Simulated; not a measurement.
# Convergence of a linear-scaling basis for wurtzite SiC, size series (72 atoms), part 2 of 3

Wanted: errors and times of a linear-scaling basis for wurtzite SiC, size series (72 atoms). A setting counts as converged where the r.m.s. difference of forces stays under 1 % of the r.m.s. force.

Kohn-Sham DFT, PBE, PAW (set soft_2), plane waves.

The cell: 36 Si and 36 C. The Brillouin zone is sampled at Γ only, in a cell whose shortest periodic width is 8 Å.

So far. Step 4 (Support functions medium): Forces differ from the reference by 0.24 meV/Å r.m.s., 0.0094 % of their size, well within a tolerance of 1 %; the energy by -0.05 meV/atom. It took 7.2 times the reference's time (shared host, so rough). Step 5 (Support functions low): Forces differ from the reference by 0.24 meV/Å r.m.s., 0.0094 % of their size, well within a tolerance of 1 %; the energy by -0.05 meV/atom. It took 7.0 times the reference's time (shared host, so rough).

### 6. Support functions high

With localised support functions most steps grow linearly with size, though the diagonalisation grows faster unless the density matrix is cut; this run measures error and cost at this size. Besides, the program derives a nominal cutoff of 420 eV for this run, against the reference's 750.

This step: Kohn-Sham DFT, PBE, PAW (set soft_2), localised support functions (high).

input.yaml

```yaml
crystal:
  lattice:
    - [9.228, 0.0, 0.0]
    - [-4.614, 7.99168, 0.0]
    - [0.0, 0.0, 10.096]
  atoms:
    [... the 72 atom lines of step 2 ...]
kpoints:
  mp_grid: { grid: [1, 1, 1] }
hamiltonian:
  xc: pbe
scf:
  occupations: { method: fixed }
  eigensolver: { kind: { support_functions: { accuracy: high } } }
  max_iter: 150
output:
  forces: true
  eigenvalues: true
```

On the command line:

```bash
dft run input.yaml --threads 4 --pin off --max-ram 8192MiB --backend cpu --events-out ev --progress --plain --runs-dir out
```

Numbers of over 12 decimals in the logs are rounded to 6 here.

Output:

```text
[...]
Crystal: 72 atoms, lattice volume = 744.552 Å³
Basis set: ecut = 420 eV, 14493 PW (Γ), exchange–correlation on 144×144×150 points (8 copies of the dense FFT grid, shifted against one another)
Bands: 173, of which v1, the nominal top of the filled ones, is band 144 counted from 1 (143 counted from 0)
Symmetry: 1 space group operations
k-points: 1
[...]
SCF iter   1: F=—  HF=-31944.049135 eV  |F-HF|=—  |Δ(HF+E_count)|=         —  Δρ=1.50e-1  dr2=2.09e2  ethr=1.00e-1
[...]
SCF iter  11: F=—  HF=-31908.692149 eV  |F-HF|=—  |Δ(HF+E_count)|=   7.00e-7  Δρ=1.49e-6  dr2=1.90e-8  ethr=4.66e-11  κ⁻¹=4.0e-8(r=7)
SCF iter  12: F=-31908.692150 eV  HF=-31908.692150 eV  |F-HF|=5.93e-10  |Δ(HF+E_count)|=   2.82e-7  Δρ=3.48e-7  dr2=1.40e-9  ethr=6.60e-12
SCF 1 converged in 12 iterations: F = -31908.692150 eV  dr2 = 1.40e-9
[...]
SCF converged after 12 iterations
[...]
Free energy (F): -31908.692150 eV
[...]
Internal energy: -31908.692150 eV  (E = F + TS)
E sigma→0 (E₀):  -31908.692150 eV
Fermi energy:    10.145394 eV
[...]
Σ components = -31908.692150   (vs F -31908.692150, Δ=0.00e0)
--- Forces (eV/Å), atoms counted from 1 ---
  atom   1  Si    -3.39522809     0.40975794    -0.67749006
  atom   2  C      5.35425338    -2.53281714     1.30627225
  atom   3  Si     0.39628941    -0.33446919    -1.04521739
  atom   4  C     -0.68157850    -0.69820888     0.88233708
[...]
atom  72  C     -2.26035252    -1.01919062    -0.73632820
  max |Σ_I F_I| component: 6.19e-5 eV/Å
--- Band table (eV) ---
[...]
```

Elapsed: 2.3 min, on 4 threads of Arm Neoverse V2, shared host; peak memory 4.3 GiB.

Keys that differ from the reference: basis.ecutwfc removed, support_functions.accuracy = "high" and scf.max_iter = 150.

Forces differ from the reference by 0.048 meV/Å r.m.s., 0.0018 % of their size, well within a tolerance of 1 %; the energy by -0.051 meV/atom. It took 22 times the reference's time (shared host, so rough).

### 7. Support functions medium, spacing 0.411 Å

The grid spacing sets how fine a wave the support functions can hold. Besides, the program derives a nominal cutoff of 420 eV for this run, against the reference's 750.

This step: Kohn-Sham DFT, PBE, PAW (set soft_2), localised support functions (medium).

input.yaml, the sections that differ from step 6:

```yaml
scf:
  occupations: { method: fixed }
  eigensolver: { kind: { support_functions: { accuracy: medium, spacing: 0.411 } } }
  max_iter: 150
# crystal, kpoints, hamiltonian, output: as in step 6
```

Output:

```text
[...]
Crystal: 72 atoms, lattice volume = 744.552 Å³
Basis set: ecut = 420 eV, 14493 PW (Γ), exchange–correlation on 128×128×144 points (8 copies of the dense FFT grid, shifted against one another)
Bands: 173, of which v1, the nominal top of the filled ones, is band 144 counted from 1 (143 counted from 0)
Symmetry: 1 space group operations
k-points: 1
[...]
SCF iter   1: F=—  HF=-31928.662444 eV  |F-HF|=—  |Δ(HF+E_count)|=         —  Δρ=1.50e-1  dr2=2.06e2  ethr=1.00e-1
[...]
SCF iter   9: F=-31908.772627 eV  HF=-31908.772627 eV  |F-HF|=5.74e-7  |Δ(HF+E_count)|=   1.85e-3  Δρ=1.29e-5  dr2=1.26e-6  ethr=2.61e-9
SCF 1 converged in 9 iterations: F = -31908.779063 eV  dr2 = 1.26e-6
[...]
SCF converged after 9 iterations
[...]
Free energy (F): -31908.779063 eV
[...]
Internal energy: -31908.779063 eV  (E = F + TS)
E sigma→0 (E₀):  -31908.779063 eV
Fermi energy:    10.110253 eV
[...]
--- Forces (eV/Å), atoms counted from 1 ---
  atom   1  Si    -3.38172521     0.36436380    -0.64603512
  atom   2  C      5.32615921    -2.51311816     1.22594778
  atom   3  Si     0.40019719    -0.32790902    -1.05637318
  atom   4  C     -0.65433556    -0.57881340     0.89420802
  atom   5  Si    -2.06424635    -1.02202034     2.66299462
  atom   6  C     -2.44027200    -1.24551761     0.19036881
  atom   7  Si    -8.42975846    -6.59131815    -3.03241449
  atom   8  C      0.05423054     0.59161055    -0.73075400
  atom   9  Si    -6.15820724    -1.21505993    -2.78424562
  atom  10  C     -2.74628789     3.73067901     1.36158087
  atom  11  Si    -1.32816942     1.13229567    -0.75988818
  atom  12  C     -1.39777868     0.41987287     0.11146480
  atom  13  Si     1.68448049    -2.03774954    -0.66193092
  atom  14  C      2.05393225     1.99009351     1.55455190
[...]
atom  71  Si     0.47664337     3.96086001    -2.30852637
  atom  72  C     -2.17032871    -1.12199157    -0.75405027
  max |Σ_I F_I| component: 3.30e-1 eV/Å
--- Band table (eV) ---
[...]
```

Elapsed: 24 s, on 4 threads; peak memory 1.5 GiB; 90 s of CPU time.

The program notes that the forces don't sum to zero within tolerance and the grid leaves an egg-box force.

Forces differ from the reference by 50 meV/Å r.m.s., 1.9 % of their size, over a tolerance of 1 %; the energy by -1.3 meV/atom and the gap by +0.034 eV. It took 3.6 times the reference's time (shared host, so rough). The setting is coarser than the default on purpose.

### 8. Support functions medium, spacing 0.343 Å

The grid spacing sets how fine a wave the support functions can hold. Besides, the program derives a nominal cutoff of 420 eV for this run, against the reference's 750.

input.yaml, the sections that differ from step 7:

```yaml
scf:
  occupations: { method: fixed }
  eigensolver: { kind: { support_functions: { accuracy: medium, spacing: 0.343 } } }
  max_iter: 150
# crystal, kpoints, hamiltonian, output: as in step 7
```

Output:

```text
[...]
Crystal: 72 atoms, lattice volume = 744.552 Å³
Basis set: ecut = 420 eV, 14493 PW (Γ), exchange–correlation on 128×128×144 points (8 copies of the dense FFT grid, shifted against one another)
Bands: 173, of which v1, the nominal top of the filled ones, is band 144 counted from 1 (143 counted from 0)
Symmetry: 1 space group operations
k-points: 1
[...]
SCF iter   1: F=—  HF=-31937.901107 eV  |F-HF|=—  |Δ(HF+E_count)|=         —  Δρ=1.48e-1  dr2=2.04e2  ethr=1.00e-1
[...]
SCF iter   9: F=-31908.383938 eV  HF=-31908.383938 eV  |F-HF|=3.15e-7  |Δ(HF+E_count)|=   1.59e-3  Δρ=1.05e-5  dr2=7.27e-7  ethr=2.28e-9
SCF 1 converged in 9 iterations: F = -31908.390263 eV  dr2 = 7.27e-7
[...]
SCF converged after 9 iterations
[...]
Free energy (F): -31908.390263 eV
[...]
Internal energy: -31908.390263 eV  (E = F + TS)
E sigma→0 (E₀):  -31908.390263 eV
Fermi energy:    10.149742 eV
[...]
--- Forces (eV/Å), atoms counted from 1 ---
  atom   1  Si    -3.39527406     0.41980504    -0.65704690
  atom   2  C      5.35633378    -2.53822538     1.25459416
  atom   3  Si     0.40155539    -0.33825640    -1.06288855
  atom   4  C     -0.68923684    -0.69054921     0.90776642
  atom   5  Si    -2.05553113    -1.01848984     2.66334979
  atom   6  C     -2.40939710    -1.21889916     0.20444483
  atom   7  Si    -8.51125834    -6.64863963    -3.07562127
  atom   8  C      0.05905422     0.47506074    -0.71264827
  atom   9  Si    -6.19885231    -1.17362954    -2.83696556
  atom  10  C     -2.68316692     3.68633600     1.37570269
  atom  11  Si    -1.33451889     1.15131335    -0.76348413
  atom  12  C     -1.49298447     0.49277224     0.12458980
  atom  13  Si     1.71344530    -2.04537088    -0.67242941
  atom  14  C      1.99206583     1.99581190     1.56128901
[...]
atom  71  Si     0.45487862     3.97166093    -2.31308245
  atom  72  C     -2.26434361    -1.02716536    -0.74332583
  max |Σ_I F_I| component: 2.47e-1 eV/Å
--- Band table (eV) ---
[...]
```

Elapsed: 29 s, on 4 threads; peak memory 1.6 GiB; 1.8 min of CPU time.

Forces differ from the reference by 21 meV/Å r.m.s., 0.81 % of their size, within a tolerance of 1 %; the energy by +4.1 meV/atom. It took 4.4 times the reference's time (shared host, so rough). The setting is coarser than the default on purpose.

### 9. Support functions medium, spacing 0.297 Å

The grid spacing sets how fine a wave the support functions can hold. Besides, the program derives a nominal cutoff of 420 eV for this run, against the reference's 750.

input.yaml, the sections that differ from step 8:

```yaml
scf:
  occupations: { method: fixed }
  eigensolver: { kind: { support_functions: { accuracy: medium, spacing: 0.297 } } }
  max_iter: 150
# crystal, kpoints, hamiltonian, output: as in step 8
```

Output:

```text
[...]
Crystal: 72 atoms, lattice volume = 744.552 Å³
Basis set: ecut = 420 eV, 14493 PW (Γ), exchange–correlation on 128×128×144 points (8 copies of the dense FFT grid, shifted against one another)
Bands: 173, of which v1, the nominal top of the filled ones, is band 144 counted from 1 (143 counted from 0)
Symmetry: 1 space group operations
k-points: 1
[...]
SCF iter   1: F=—  HF=-31941.808623 eV  |F-HF|=—  |Δ(HF+E_count)|=         —  Δρ=1.49e-1  dr2=2.06e2  ethr=1.00e-1
[...]
SCF iter   9: F=-31908.660234 eV  HF=-31908.660235 eV  |F-HF|=6.13e-7  |Δ(HF+E_count)|=   1.62e-3  Δρ=1.34e-5  dr2=1.22e-6  ethr=2.70e-9
SCF 1 converged in 9 iterations: F = -31908.667906 eV  dr2 = 1.22e-6
[...]
SCF converged after 9 iterations
[...]
Free energy (F): -31908.667906 eV
[...]
Internal energy: -31908.667906 eV  (E = F + TS)
E sigma→0 (E₀):  -31908.667906 eV
Fermi energy:    10.146244 eV
[...]
--- Forces (eV/Å), atoms counted from 1 ---
  atom   1  Si    -3.39697788     0.41183208    -0.68540344
  atom   2  C      5.35547341    -2.53486378     1.30759847
  atom   3  Si     0.39762968    -0.33428161    -1.05416156
  atom   4  C     -0.68091703    -0.69700157     0.89258565
  atom   5  Si    -2.05886982    -1.01581842     2.63004719
  atom   6  C     -2.40095405    -1.21590579     0.27652418
  atom   7  Si    -8.52073359    -6.64065258    -3.05151361
  atom   8  C      0.05890056     0.46475502    -0.73858198
  atom   9  Si    -6.19915007    -1.18089602    -2.82515726
  atom  10  C     -2.67032390     3.67874103     1.43725765
  atom  11  Si    -1.33700328     1.14139908    -0.75387420
  atom  12  C     -1.48417536     0.49166294     0.09291021
  atom  13  Si     1.71138299    -2.03834097    -0.68246186
  atom  14  C      1.98100895     2.00468362     1.59087056
[...]
atom  71  Si     0.45344219     3.97148063    -2.32414379
  atom  72  C     -2.26117636    -1.02031792    -0.73452215
  max |Σ_I F_I| component: 6.92e-2 eV/Å
--- Band table (eV) ---
[...]
```

Run time: 33 s. Hardware: 4 threads; peak memory 1.8 GiB.

Forces differ from the reference by 3.5 meV/Å r.m.s., 0.13 % of their size, well within a tolerance of 1 %; the energy by +0.29 meV/atom. It took 5.1 times the reference's time (shared host, so rough). The setting is coarser than the default on purpose.

### 10. Support functions medium, spacing 0.263 Å

The grid spacing sets how fine a wave the support functions can hold. Besides, the program derives a nominal cutoff of 420 eV for this run, against the reference's 750.

input.yaml, the sections that differ from step 9:

```yaml
scf:
  occupations: { method: fixed }
  eigensolver: { kind: { support_functions: { accuracy: medium, spacing: 0.263 } } }
  max_iter: 150
# crystal, kpoints, hamiltonian, output: as in step 9
```

Output:

```text
[...]
Crystal: 72 atoms, lattice volume = 744.552 Å³
Basis set: ecut = 420 eV, 14493 PW (Γ), exchange–correlation on 128×128×144 points (8 copies of the dense FFT grid, shifted against one another)
Bands: 173, of which v1, the nominal top of the filled ones, is band 144 counted from 1 (143 counted from 0)
Symmetry: 1 space group operations
k-points: 1
[...]
SCF iter   1: F=—  HF=-31942.871383 eV  |F-HF|=—  |Δ(HF+E_count)|=         —  Δρ=1.49e-1  dr2=2.06e2  ethr=1.00e-1
[...]
SCF iter   8: F=—  HF=-31908.662227 eV  |F-HF|=—  |Δ(HF+E_count)|=   2.41e-3  Δρ=3.22e-5  dr2=8.14e-6  ethr=2.81e-8  κ⁻¹=4.4e-7(r=6)
SCF iter   9: F=-31908.663458 eV  HF=-31908.663458 eV  |F-HF|=4.86e-7  |Δ(HF+E_count)|=   1.23e-3  Δρ=1.27e-5  dr2=1.07e-6  ethr=2.83e-9
SCF 1 converged in 9 iterations: F = -31908.669566 eV  dr2 = 1.07e-6
[...]
SCF converged after 9 iterations
[...]
Free energy (F): -31908.669566 eV
[...]
Internal energy: -31908.669566 eV  (E = F + TS)
E sigma→0 (E₀):  -31908.669566 eV
Fermi energy:    10.145867 eV
[...]
Σ components = -31908.669566   (vs F -31908.669566, Δ=0.00e0)
--- Forces (eV/Å), atoms counted from 1 ---
  atom   1  Si    -3.39554834     0.41005698    -0.67684953
  atom   2  C      5.35342219    -2.53244641     1.30641222
  atom   3  Si     0.39656277    -0.33451090    -1.04487416
  atom   4  C     -0.68082382    -0.69648800     0.88143218
[...]
atom  72  C     -2.26006529    -1.02030498    -0.73630226
  max |Σ_I F_I| component: 8.85e-3 eV/Å
--- Band table (eV) ---
[...]
```

It took 32 s on 4 threads; peak memory 1.8 GiB; 2.1 min of CPU time.

Keys that differ from the reference: basis.ecutwfc removed, support_functions.accuracy = "medium", support_functions.spacing = 0.263 and scf.max_iter = 150.

Forces differ from the reference by 0.62 meV/Å r.m.s., 0.024 % of their size, well within a tolerance of 1 %; the energy by +0.26 meV/atom. It took 4.9 times the reference's time (shared host, so rough).

### 11. Support functions medium, spacing 0.206 Å

The grid spacing sets how fine a wave the support functions can hold. Besides, the program derives a nominal cutoff of 420 eV for this run, against the reference's 750.

input.yaml, the sections that differ from step 10:

```yaml
scf:
  occupations: { method: fixed }
  eigensolver: { kind: { support_functions: { accuracy: medium, spacing: 0.206 } } }
  max_iter: 150
# crystal, kpoints, hamiltonian, output: as in step 10
```

Output:

```text
[...]
Crystal: 72 atoms, lattice volume = 744.552 Å³
Basis set: ecut = 420 eV, 14493 PW (Γ), exchange–correlation on 128×128×144 points (8 copies of the dense FFT grid, shifted against one another)
Bands: 173, of which v1, the nominal top of the filled ones, is band 144 counted from 1 (143 counted from 0)
Symmetry: 1 space group operations
k-points: 1
[...]
SCF iter   1: F=—  HF=-31944.031586 eV  |F-HF|=—  |Δ(HF+E_count)|=         —  Δρ=1.49e-1  dr2=2.06e2  ethr=1.00e-1
[...]
SCF iter   8: F=—  HF=-31908.685551 eV  |F-HF|=—  |Δ(HF+E_count)|=   2.02e-3  Δρ=3.23e-5  dr2=8.02e-6  ethr=2.64e-8  κ⁻¹=4.2e-7(r=6)
SCF iter   9: F=-31908.686599 eV  HF=-31908.686600 eV  |F-HF|=4.00e-7  |Δ(HF+E_count)|=   1.05e-3  Δρ=1.23e-5  dr2=9.43e-7  ethr=2.79e-9
SCF 1 converged in 9 iterations: F = -31908.692586 eV  dr2 = 9.43e-7
[...]
SCF converged after 9 iterations
[...]
Free energy (F): -31908.692586 eV
[...]
Internal energy: -31908.692586 eV  (E = F + TS)
E sigma→0 (E₀):  -31908.692586 eV
Fermi energy:    10.145489 eV
[...]
Σ components = -31908.692586   (vs F -31908.692586, Δ=0.00e0)
--- Forces (eV/Å), atoms counted from 1 ---
  atom   1  Si    -3.39541070     0.41001458    -0.67759380
  atom   2  C      5.35437062    -2.53287834     1.30639714
  atom   3  Si     0.39632963    -0.33435804    -1.04529838
  atom   4  C     -0.68176961    -0.69819256     0.88231713
[...]
atom  72  C     -2.26049444    -1.01909190    -0.73625736
  max |Σ_I F_I| component: 3.41e-3 eV/Å
--- Band table (eV) ---
[...]
```

It took 48 s on 4 threads; peak memory 2.4 GiB; 3.1 min of CPU time.

Keys that differ from the reference: basis.ecutwfc removed, support_functions.accuracy = "medium", support_functions.spacing = 0.206 and scf.max_iter = 150.

Forces differ from the reference by 0.12 meV/Å r.m.s., 0.0047 % of their size, well within a tolerance of 1 %; the energy by -0.058 meV/atom. It took 7.4 times the reference's time (shared host, so rough).

### 12. Support functions medium, spacing 0.183 Å

The grid spacing sets how fine a wave the support functions can hold. Besides, the program derives a nominal cutoff of 420 eV for this run, against the reference's 750.

input.yaml, the sections that differ from step 11:

```yaml
scf:
  occupations: { method: fixed }
  eigensolver: { kind: { support_functions: { accuracy: medium, spacing: 0.183 } } }
  max_iter: 150
# crystal, kpoints, hamiltonian, output: as in step 11
```

Output:

```text
[...]
Crystal: 72 atoms, lattice volume = 744.552 Å³
Basis set: ecut = 420 eV, 14493 PW (Γ), exchange–correlation on 144×144×150 points (8 copies of the dense FFT grid, shifted against one another)
Bands: 173, of which v1, the nominal top of the filled ones, is band 144 counted from 1 (143 counted from 0)
Symmetry: 1 space group operations
k-points: 1
[...]
SCF iter   1: F=—  HF=-31944.280330 eV  |F-HF|=—  |Δ(HF+E_count)|=         —  Δρ=1.49e-1  dr2=2.06e2  ethr=1.00e-1
[...]
SCF iter   8: F=—  HF=-31908.685616 eV  |F-HF|=—  |Δ(HF+E_count)|=   1.83e-3  Δρ=3.19e-5  dr2=7.66e-6  ethr=2.51e-8  κ⁻¹=4.2e-7(r=6)
SCF iter   9: F=-31908.686557 eV  HF=-31908.686557 eV  |F-HF|=3.60e-7  |Δ(HF+E_count)|=   9.41e-4  Δρ=1.20e-5  dr2=8.96e-7  ethr=2.66e-9
SCF 1 converged in 9 iterations: F = -31908.692250 eV  dr2 = 8.96e-7
[...]
SCF converged after 9 iterations
[...]
Free energy (F): -31908.692250 eV
[...]
Internal energy: -31908.692250 eV  (E = F + TS)
E sigma→0 (E₀):  -31908.692250 eV
Fermi energy:    10.145486 eV
[...]
Σ components = -31908.692250   (vs F -31908.692250, Δ=0.00e0)
--- Forces (eV/Å), atoms counted from 1 ---
  atom   1  Si    -3.39546647     0.40997065    -0.67769998
  atom   2  C      5.35453133    -2.53297054     1.30633437
  atom   3  Si     0.39629037    -0.33433250    -1.04541510
  atom   4  C     -0.68166306    -0.69826357     0.88229731
[...]
atom  72  C     -2.26054450    -1.01920429    -0.73633050
  max |Σ_I F_I| component: 4.10e-3 eV/Å
--- Band table (eV) ---
[...]
```

Run time: 61 s. Hardware: 4 threads; peak memory 3 GiB; 4 min of CPU time.

Keys that differ from the reference: basis.ecutwfc removed, support_functions.accuracy = "medium", support_functions.spacing = 0.183 and scf.max_iter = 150.

Forces differ from the reference by 0.11 meV/Å r.m.s., 0.0042 % of their size, well within a tolerance of 1 %; the energy by -0.053 meV/atom. It took 9.4 times the reference's time (shared host, so rough).

### 13. Cost against change

Each row is set against the plane-wave reference (Kohn-Sham DFT, PBE, PAW (set soft_2), plane waves; r.m.s. force component 2.61 eV/Å). Energies are set beside the reference only for runs with its functional, potentials and electron count. Times are for 4 threads of Arm Neoverse V2, shared host. The reference's time includes the DOS, ELF, the stress and grids, which some other runs skip.

```csv
run,"Δ force, r.m.s. (meV/Å)",share of r.m.s. force (%),Δ energy (meV/atom),Δ gap (eV),cycles,time,host memory (GiB)
reference,-,-,-,-,8,5.4 s,0.82
plane waves at 750 eV (750 eV),0.484,0.0185,-1.82,1.0e-4,8,6.5 s,1.6
```

### 14. What each setting buys

Each row is set against the run with plane waves at 750 eV (Kohn-Sham DFT, PBE, PAW (set soft_2), plane waves; r.m.s. force component 2.61 eV/Å). Energies are set beside the reference only for runs with its functional, potentials and electron count. Times are for 4 threads of Arm Neoverse V2, shared host.

```csv
run,"Δ force, r.m.s. (meV/Å)",share of r.m.s. force (%),Δ energy (meV/atom),Δ gap (eV),cycles,time,host memory (GiB)
reference,-,-,-,-,8,6.5 s,1.6
support functions medium,0.245,0.0094,-0.05,-1.0e-4,9,47 s,2.4
support functions low,0.245,0.0094,-0.05,-1.0e-4,9,46 s,2.4
support functions high,0.048,0.0018,-0.0514,0,12,2.3 min,4.3
"support functions medium, spacing 0.411 Å",49.5,1.90,-1.26,0.0341,9,24 s,1.5
"support functions medium, spacing 0.343 Å",21.2,0.811,4.14,-0.0028,9,29 s,1.6
"support functions medium, spacing 0.297 Å",3.52,0.135,0.285,-4.0e-4,9,33 s,1.8
"support functions medium, spacing 0.263 Å",0.625,0.0239,0.262,-4.0e-4,9,32 s,1.8
"support functions medium, spacing 0.206 Å",0.123,0.0047,-0.0575,-1.0e-4,9,48 s,2.4
"support functions medium, spacing 0.183 Å",0.111,0.0042,-0.0528,-1.0e-4,9,61 s,3.0
```

(Part 2 of 3 ends here.)

[Logs are printed without paths, hosts, clocks, repeated set-up lines and the standing remarks that a program may print on its own settings, such as how far it seeks lower states.]

[Hosts, paths, dates, database ids (printed as entryN), source tags and the programs' standing remarks are cut or masked in the printed files.]
